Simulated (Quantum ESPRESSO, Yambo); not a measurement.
# MoS2 (2H monolayer): G0W0 with Yambo, start to end, part 2 of 3

Aim: the G0W0 gap of MoS2 (2H monolayer) on PBE, step by step.

Quantum ESPRESSO 7.5 and Yambo 5.3.0; PBE and many-body steps on it, plane waves. Known limits of the many-body steps: not at the basis limit; no spin-orbit coupling.

So far. Step 2 (Ground state): The gap is indirect, with the least direct gap 0.018 eV higher. Step 3 (Bands along the symmetry lines): The gap is 1.657 eV, as in the run before at this level.

**4. Empty states on the mesh, 9×9×1 mesh, 381 bands**

Level of this step: DFT, PBE, plane waves, norm-conserving pseudopotentials (Quantum ESPRESSO).

The sums over transitions need many empty states on a uniform mesh; this step solves for them.

pw.in reads:

```
&control
  calculation = 'nscf'
  prefix = 'x'
  outdir = 'o'
  pseudo_dir = 'pseudo'
/
&system
  ibrav = 0
  nat = 3
  ntyp = 2
  ecutwfc = 72.0
  nbnd = 381
  force_symmorphic = .true.
/
&electrons
  conv_thr = 1e-9
  electron_maxstep = 80
  diago_full_acc = .true.
  diago_thr_init = 5e-6
/
ATOMIC_SPECIES
  Mo 95.95 Mo.upf
  S 32.06 S.upf
CELL_PARAMETERS angstrom
  3.1851870510 -0.0000000003 0.0000000000
  -1.5925935253 2.7584529021 0.0000000000
  0.0000000000 0.0000000000 16.0000000000
ATOMIC_POSITIONS crystal
  Mo 0.3333333333 0.6666666667 0.5000000000
  S 0.6666666667 0.3333333333 0.5976878787
  S 0.6666666667 0.3333333333 0.4023121213
K_POINTS automatic
  9 9 1 0 0 0
```

Command:

```
> OMP_NUM_THREADS=1 mpirun -n 4 pw.x -nk 4 -in pw.in > pw.out
```

The program printed:

```text
[banner, memory and clock lines left out]
Program PWSCF v.7.5 starts

     Atomic positions and unit cell read from directory:
     o/x.save/

     Message from routine setup:
     using ibrav=0 with symmetry is DISCOURAGED, use correct ibrav instead

     G-vector sticks info

     bravais-lattice index     =            0
     lattice parameter (alat)  =       6.0191  a.u.
     unit-cell volume          =     948.6742 (a.u.)^3
     number of atoms/cell      =            3
     number of atomic types    =            2
     number of electrons       =        26.00
     number of Kohn-Sham states=          381
     kinetic-energy cutoff     =      72.0000  Ry
     charge density cutoff     =     288.0000  Ry
     Exchange-correlation= PBE
                           (   1   4   3   4   0   0   0)

     celldm(1)=   6.019131  celldm(2)=   0.000000  celldm(3)=   0.000000
     celldm(4)=   0.000000  celldm(5)=   0.000000  celldm(6)=   0.000000

     crystal axes: (cart. coord. in units of alat)
               a(1) = (   1.000000  -0.000000   0.000000 )
               a(2) = (  -0.500000   0.866025   0.000000 )
               a(3) = (   0.000000   0.000000   5.023253 )

     reciprocal axes: (cart. coord. in units 2 pi/alat)
               b(1) = (  1.000000  0.577350 -0.000000 )
               b(2) = (  0.000000  1.154701 -0.000000 )
               b(3) = ( -0.000000 -0.000000  0.199074 )
     Pseudo is Norm-conserving + core correction, Zval = 14.0
     Generated using ONCVPSP code by D. R. Hamann
     Using radial grid of 1640 points,  6 beta functions with:
     Pseudo is Norm-conserving + core correction, Zval =  6.0
     Generated using ONCVPSP code by D. R. Hamann
     Using radial grid of 1146 points,  6 beta functions with:
     Mo               14.00    95.95000     Mo( 1.00)
     S                 6.00    32.06000     S ( 1.00)

     12 Sym. Ops. (no inversion) found

   Cartesian axes

     site n.     atom                  positions (alat units)
         1        Mo     tau(   1) = (  -0.0000000   0.5773503   2.5116264  )
         2        S      tau(   2) = (   0.5000000   0.2886751   3.0023374  )
         3        S      tau(   3) = (   0.5000000   0.2886751   2.0209155  )

     number of k points=    12
                       cart. coord. in units 2pi/alat
        k(    1) = (   0.0000000   0.0000000   0.0000000), wk =   0.0246914
        k(    2) = (   0.0000000   0.1283001   0.0000000), wk =   0.1481481
        k(    3) = (   0.0000000   0.2566001   0.0000000), wk =   0.1481481
[...]
k(   11) = (   0.2222222   0.5132002   0.0000000), wk =   0.2962963
        k(   12) = (   0.3333333   0.5773503   0.0000000), wk =   0.0493827

     Dense  grid:    78259 G-vectors     FFT dimensions: (  36,  36, 180)

     The potential is recalculated from file :
     o/x.save/charge-density

     Starting wfcs are   18 randomized atomic wfcs +  363 random wfcs

     Band Structure Calculation

     End of band structure calculation

          k = 0.0000 0.0000 0.0000 (  9735 PWs)   bands (ev):

   -60.6250 -34.7610 -34.5547 -34.5547 -13.8098 -12.5097  -5.3277  -2.3418
    -2.3418  -1.4986  -1.2395  -1.2395   0.2653   3.0177   3.0177   3.2627
     3.2627   5.6114   6.0380   6.4922   7.3931   9.1858   9.2855  10.7982
[...]
[... 36 further rows ...]
[...]
105.0098 105.5271 105.5271 105.6494 105.6933

          k = 0.0000 0.1283 0.0000 (  9744 PWs)   bands (ev):

[...]
[... 36 further rows ...]
[...]
105.6666 105.9479 106.5523 106.7169 106.8104

          k = 0.0000 0.2566 0.0000 (  9774 PWs)   bands (ev):

[...]
31.7723  32.0024  32.2811  32.5513  32.7388  32.9173  33.3687  34.1160
     [... 36 further rows ...]
   105.2245 105.4278 105.6761 105.7238 106.4706 106.5402 106.5594 106.6947
   107.0741 107.1197 107.7087 107.7328 107.8094

          k = 0.0000 0.3849 0.0000 (  9806 PWs)   bands (ev):

     [... further k-points ...]

     highest occupied, lowest unoccupied level (ev):     0.2653    1.9226

     XML data file, pseudopotentials, collected wavefunctions
```

It took 3.4 min on 4 MPI ranks of Arm Neoverse V1, shared host; peak memory 1.5 GiB; 14 min of CPU time.

This step gave:

* gap: 1.657 eV
* k of the valence top: 0, 0, 0
* k of the conduction bottom: 0.3333, 0.3333, 0
* least direct gap: 1.676 eV
* k points computed: 12
* lowest point of the top converged band, above the valence top: 105.4280 eV

On this mesh the gap is 1.657 eV.

**5. Conversion and set-up**

This step: Yambo 5.3.0; conversion and set-up on PBE, plane waves, norm-conserving pseudopotentials.

The states are converted to the many-body program's format and the q mesh is built.

Command:

```
> (cd o/x.save; p2y > p2y.log; mv SAVE ../..); yambo > setup.log
```

The program printed:

```text
 Yambo, version 5.3.0

 [02] CORE Variables Setup
 =========================

  [02.01] Unit cells
  ==================

  Cell kind             :  HCP
  Atoms in the cell     :  Mo  S
  number of Mo atoms    :  1
  number of S  atoms    :  2

  List of atomic masses
  Mass of Mo    :  95.95000
  Mass of S     :  32.06000

  List of atomic coordinates    : [cc]
  Mo1       : -0.48993E-10   3.4751       15.118      order 1
  S1       :   3.00957   1.73757  18.07146  order 2
  S2       :   3.00957   1.73757  12.16416  order 3

  Alat factors          :   6.01913   5.21272  30.23562 [a.u.]
  Direct lattice volume :  948.6742 [a.u.]
  Direct lattice vectors:  A[ 1 ]  A[ 2 ]  A[ 3 ]
   A[ 1 ]:   1.0000     -0.10876E-09   0.0000      [iru]
    6.0191     -0.56692E-09   0.0000      [cc]
   A[ 2 ]: -0.500000  1.000000  0.000000  [iru]
  -3.009566  5.212721  0.000000  [cc]
   A[ 3 ]:  0.000000  0.000000  1.000000  [iru]
    0.00000   0.00000  30.23562  [cc]

  Recip. lattice volume :  0.261470 [a.u.]
  Recip. lattice vectors:  B[ 1 ]  B[ 2 ]  B[ 3 ]
   B[ 1 ]:  1.000000  0.500000  0.000000  [iku]
   1.043869  0.602678 -0.000000  [cc]
   B[ 2 ]:  0.10876E-09   1.0000       0.0000      [iku]
   0.11353E-09   1.2054      -0.0000      [cc]
   B[ 3 ]:  0.000000  0.000000  1.000000  [iku]
  -0.000000 -0.000000  0.207807  [cc]

  [02.02] Symmetries
  ==================

  Inversion symmetry    : yes
  Spatial inversion     : no
  Inversion index       :  13
  K-space Time-reversal : yes
  Magnetic symmetries   : no
  Time-reversal derived K-space symmetries:  13  24
  Group table correct   : yes
  Symmetries units      :  [cc]

   [S  1]:   1.0000     -0.81747E-26   0.0000      0.37648E-17   1.0000       0.0000       0.0000       0.0000       1.0000
   [S  2]:  -1.0000      0.18837E-09   0.0000      0.14501E-09   1.0000       0.0000       0.0000       0.0000      -1.0000
   [S  3]: -0.500000  0.866025  0.000000 -0.866025 -0.500000  0.000000  0.000000  0.000000  1.000000
[...]
[S  9]: -0.500000 -0.866025  0.000000  0.866025 -0.500000  0.000000  0.000000  0.000000 -1.000000
   [S 10]: -0.500000  0.866025  0.000000 -0.866025 -0.500000  0.000000  0.000000  0.000000 -1.000000
     [... 12 further rows ...]
   [S*23]: -0.500000 -0.866025 -0.000000 -0.866025  0.500000 -0.000000 -0.000000 -0.000000 -1.000000
   [S*24]: -0.500000  0.866025 -0.000000  0.866025  0.500000 -0.000000 -0.000000 -0.000000 -1.000000

  [02.03] Reciprocal space
  ========================

  nG shells         :   3782
  nG charge         :   78259
  nG WFs            :  12091
  nC WFs            :   9816
  G-vecs. in first 80 shells:  [ Number ]
    1   3   5   7   9  11  17  29  31
    43   55   57   69   81   83   95   97  109
   121  123  129  141  153  165  177  189  191
[...]
767   779   791   803   815   839   851   863
  ...
  Shell energy in first 80 shells:  [ mHa ]
[...]
WF components:   9744
  K [ 3]         [rlu]:  0.31352E-26  0.22222       0.0000
         WF components:   9774
[...]
K [ 8]         [rlu]:  0.111111  0.333333  0.000000
[...]
K [ 9]         [rlu]:  0.111111  0.444444  0.000000
[...]
K [10]         [rlu]:  0.222222  0.222222  0.000000
[...]
K [11]         [rlu]:  0.222222  0.333333  0.000000
         WF components:   9789
  K [12]         [rlu]:  0.333333  0.333333  0.000000
         WF components:   9804

  [02.05] Energies & Occupations
  ==============================

  [X] === General ===
  [X] Electronic Temperature                        :  0.000000  0.000000 [eV K]
  [X] Bosonic    Temperature                        :  0.000000  0.000000 [eV K]
  [X] Finite Temperature mode                       : no
  [X] El. density                                   :  0.18495E+24 [cm-3]
  [X] Fermi Level                                   :  0.265291 [eV]

  [X] === Gaps and Widths ===
  [X] Conduction Band Min                           :  1.657320 [eV]
  [X] Valence Band Max                              :  0.000000 [eV]
  [X] Filled Bands                                  :  13
  [X] Empty Bands                                   :    14   381
  [X] Direct Gap                                    :  1.675645 [eV]
  [X] Direct Gap localized at k                     :  12
  [X] Indirect Gap                                  :  1.657320 [eV]
  [X] Indirect Gap between kpts                     :   1  12
  [X] Last valence band width                       :  0.962500 [eV]
  [X] 1st conduction band width                     :  1.095041 [eV]

  E @ K [ 1]:  [eV]
  -60.89029 -35.02629 -34.82001 -34.82001 -14.07504 -12.77495  -5.59297  -2.60713
[...]
occ @ K [ 1]
[...]
E @ K [ 2]:  [eV]
[...]
occ @ K [ 2]
[...]
E @ K [ 3]:  [eV]
[...]
occ @ K [ 3]
[...]
E @ K [ 8]:  [eV]
[...]
occ @ K [ 8]
[...]
E @ K [ 9]:  [eV]
[...]
occ @ K [ 9]
[...]
E @ K [10]:  [eV]
[...]
occ @ K [10]
[...]
E @ K [11]:  [eV]
[...]
occ @ K [11]
[...]
E @ K [12]:  [eV]
[...]
occ @ K [12]
[...]
0.000000  0.000000  0.000000  0.000000  0.000000  0.000000  0.000000  0.000000
   0.000000  0.000000  0.000000  0.000000  0.000000  0.000000  0.000000  0.000000

 [03] Transferred momenta grid and indexing
 ==========================================

 IBZ Q-points                                      :  12
 BZ  Q-points                                      :   81

 K/Q-points units:
 rlu = crystal or reduced units; cc = cartesian coordinates; iku = interal k-units

 Q [ 1]         [rlu]:  0.000000  0.000000  0.000000
 Q [ 2]         [rlu]:  0.48303E-18  0.11111       0.0000
 Q [ 3]         [rlu]:  0.96605E-18  0.22222       0.0000
[...]
Q [ 8]         [rlu]:  0.111111  0.333333  0.000000
 Q [ 9]         [rlu]:  0.111111  0.444444  0.000000
 Q [10]         [rlu]:  0.222222  0.222222  0.000000
 Q [11]         [rlu]:  0.222222  0.333333  0.000000
 Q [12]         [rlu]:  0.333333  0.333333  0.000000

  [03.01] X indexes
  =================

   [03.01.01] Sigma indexes
   ========================

 [06] Game Over & Game summary
```

(Continued in part 3 of 3.)

[Paths, hosts, dates, memory and timing lines, banners, echoed tables and standing remarks are left out of the program output.]

[Logs are printed without paths, hosts, clocks, repeated set-up lines and the standing remarks that a program may print on its own settings, such as how far it seeks lower states.]

[Runs of the session that timed out or met a known fault of the program may be left out.]

[Hosts, paths, dates, database ids (printed as entryN), source tags and the programs' standing remarks are cut or masked in the printed files.]
